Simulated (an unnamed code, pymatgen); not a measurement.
## Simulating diffraction from AlSi

Wanted: positions, intensities and indices of the lines of AlSi. A made-up structure: cell and coordinates come from a PBE relaxation of a made-up starting structure.

Library: pymatgen 2026.9.24; kinematic powder X-ray diffraction, neutral independent atoms without anomalous dispersion, Lorentz-polarisation factor of an unpolarised beam without monochromator. For the neutron runs: kinematic powder neutron diffraction, constant wavelength, bound coherent scattering lengths of natural elements, Lorentz factor 1/(sin² θ cos θ), nuclear scattering alone.

## Run 1: X-rays of λ = 0.1173 Å

Contents of run.py:

```python
from pymatgen.analysis.diffraction.xrd import XRDCalculator
from pymatgen.core import Lattice, Structure

s = Structure.from_spacegroup(
    "P6/mmm", Lattice.hexagonal(5.38071, 4.29433),
    ["Si", "Si", "Al"],
    [[0, 0, 0],
     [2/3, 1/3, 0.5],
     [0, 0.5, 0]], tol=1e-3)
print(s.composition.formula, "|", len(s), "sites | density %.3f g/cm^3" % s.density)
calc = XRDCalculator(wavelength=0.1173)
pat = calc.get_pattern(s, two_theta_range=(0, 7))
rows = sorted(zip(pat.y, pat.x, pat.d_hkls, pat.hkls), key=lambda r: -r[0])[:25]
print("the strongest lines\n     I   2theta       d  hkl")
for i, tt, d, hkls in rows:
    print("%6.1f %8.3f %7.4f  " % (i, tt, d) + " ".join("(" + " ".join(map(str, h["hkl"])) + ")x%d" % h["multiplicity"] for h in hkls))
```

```console
$ python run.py
```

```text
Al3 Si3 | 6 sites | density 2.548 g/cm^3
the strongest lines
     I   2theta       d  hkl
 100.0    3.282  2.0479  (2 0 -2 1)x12
  27.7    3.130  2.1472  (0 0 0 2)x2
  26.0    5.898  1.1399  (4 -2 -2 2)x12
  24.7    2.885  2.3299  (2 0 -2 0)x6
  22.3    5.513  1.2196  (2 0 -2 3)x12
  22.0    4.998  1.3452  (4 -2 -2 0)x6
  21.8    2.948  2.2799  (2 -1 -1 1)x12
  19.2    2.498  2.6904  (2 -1 -1 0)x6
  17.0    5.980  1.1243  (4 0 -4 1)x12
  16.8    1.565  4.2943  (0 0 0 1)x2
  16.8    1.442  4.6598  (1 0 -1 0)x6
  16.7    4.258  1.5789  (2 0 -2 2)x12
  16.0    2.128  3.1579  (1 0 -1 1)x12
  10.1    4.006  1.6782  (2 -1 -1 2)x12
   6.2    4.602  1.4607  (3 0 -3 1)x12
   4.8    4.125  1.6295  (3 -1 -2 1)x24
   4.5    5.342  1.2585  (3 0 -3 2)x12
   4.0    4.328  1.5533  (3 0 -3 0)x6
   4.0    5.320  1.2637  (2 -1 -1 3)x12
   4.0    6.567  1.0240  (4 0 -4 2)x12
   3.8    5.237  1.2837  (4 -2 -2 1)x12
   3.5    6.263  1.0736  (0 0 0 4)x2
   3.5    6.796  0.9895  (5 -1 -4 1)x24
   3.4    3.447  1.9501  (1 0 -1 2)x12
   3.3    6.897  0.9750  (2 0 -2 4)x12
```

It took 1.4 s on 4 threads of Arm Neoverse V1, on a shared host, peak memory 0.16 GiB.

25 lines are printed; the strongest is 201 at 3.28° (d = 2.048 Å).

## Run 2: neutrons of λ = 1 Å

File sample.cif:

```cif
data_sample
_cell_length_a 5.38071
_cell_length_b 5.38071
_cell_length_c 4.29433
_cell_angle_alpha 90.0000
_cell_angle_beta 90.0000
_cell_angle_gamma 120.0000
_space_group_name_H-M_alt 'P6/mmm'
_space_group_IT_number 191
loop_
_space_group_symop_operation_xyz
  'x,y,z'
  '-x,-y,-z'
  'x-y,x,z'
  '-x+y,-x,-z'
  '-y,x-y,z'
  'y,-x+y,-z'
  '-x,-y,z'
  'x,y,-z'
  '-x+y,-x,z'
  'x-y,x,-z'
  'y,-x+y,z'
  '-y,x-y,-z'
  '-y,-x,-z'
  'y,x,z'
  '-x,-x+y,-z'
  'x,x-y,z'
  '-x+y,y,-z'
  'x-y,-y,z'
  'y,x,-z'
  '-y,-x,z'
  'x,x-y,-z'
  '-x,-x+y,z'
  'x-y,-y,-z'
  '-x+y,y,z'
loop_
_atom_site_label
_atom_site_type_symbol
_atom_site_fract_x
_atom_site_fract_y
_atom_site_fract_z
_atom_site_occupancy
  Si1 Si 0.000000 0.000000 0.000000 1
  Si2 Si 0.666667 0.333333 0.500000 1
  Al1 Al 0.000000 0.500000 0.000000 1
```

File run.py:

```python
from pymatgen.analysis.diffraction.neutron import NDCalculator
from pymatgen.io.cif import CifParser

s = CifParser("sample.cif", occupancy_tolerance=1.01).parse_structures(primitive=False)[0]
print(s.composition.formula, "|", len(s), "sites | density %.3f g/cm^3" % s.density)
calc = NDCalculator(wavelength=1, debye_waller_factors={"Si": 1.22, "Al": 1.45})
pat = calc.get_pattern(s, two_theta_range=(0, 60))
rows = sorted(zip(pat.y, pat.x, pat.d_hkls, pat.hkls), key=lambda r: -r[0])[:25]
print("the strongest lines\n     I   2theta       d  hkl")
for i, tt, d, hkls in rows:
    print("%6.1f %8.3f %7.4f  " % (i, tt, d) + " ".join("(" + " ".join(map(str, h["hkl"])) + ")x%d" % h["multiplicity"] for h in hkls))
```

```console
$ python run.py
```

```text
Al3 Si3 | 6 sites | density 2.548 g/cm^3
the strongest lines
     I   2theta       d  hkl
 100.0   28.263  2.0479  (2 0 -2 1)x12
  35.3   52.031  1.1399  (4 -2 -2 2)x12
  28.2   48.404  1.2196  (2 0 -2 3)x12
  27.8   26.932  2.1472  (0 0 0 2)x2
  27.4   43.641  1.3452  (4 -2 -2 0)x6
  22.5   52.810  1.1243  (4 0 -4 1)x12
  21.5   21.421  2.6904  (2 -1 -1 0)x6
  21.1   25.337  2.2799  (2 -1 -1 1)x12
  20.3   24.784  2.3299  (2 0 -2 0)x6
  17.6   18.220  3.1579  (1 0 -1 1)x12
  16.4   36.923  1.5789  (2 0 -2 2)x12
  15.3   34.667  1.6782  (2 -1 -1 2)x12
   9.8   12.319  4.6598  (1 0 -1 0)x6
   8.9   13.373  4.2943  (0 0 0 1)x2
   8.4   35.738  1.6295  (3 -1 -2 1)x24
   7.6   46.819  1.2585  (3 0 -3 2)x12
   7.5   40.035  1.4607  (3 0 -3 1)x12
   6.4   37.556  1.5533  (3 0 -3 0)x6
   5.2   46.615  1.2637  (2 -1 -1 3)x12
   5.0   58.458  1.0240  (4 0 -4 2)x12
   5.0   55.515  1.0736  (0 0 0 4)x2
   4.3   47.659  1.2376  (4 -1 -3 1)x24
   4.3   58.906  1.0169  (5 -1 -4 0)x12
   3.7   50.834  1.1650  (4 0 -4 0)x6
   3.3   53.502  1.1108  (3 -1 -2 3)x24
```

It took 1.4 s on 4 threads of Arm Neoverse V1, with other jobs on the host, peak memory 0.16 GiB.

25 lines are printed; the strongest is 201 at 28.26° (d = 2.048 Å).

**Reading.** The cell of run 1 is hexagonal, P6/mmm. In the true structure no condition holds for general hkl: the lattice is primitive. The space group sets no further condition on zones or rows. Absences alone leave P3, P-3, P312, P321, P3m1, P31m, P-31m, P-3m1, P6, P-6, P6/m, P622, P6mm, P-6m2, P-62m and P6/mmm; intensities must choose among them. pymatgen writes hexagonal indices with four numbers and prints one member of each family of equal d, which need not be the member that the centring allows; its multiplicities count absent members too.

[Logs are printed without paths, hosts, clocks, repeated set-up lines and the standing remarks that a program may print on its own settings, such as how far it seeks lower states.]

[A formula made up here can match a known compound.]
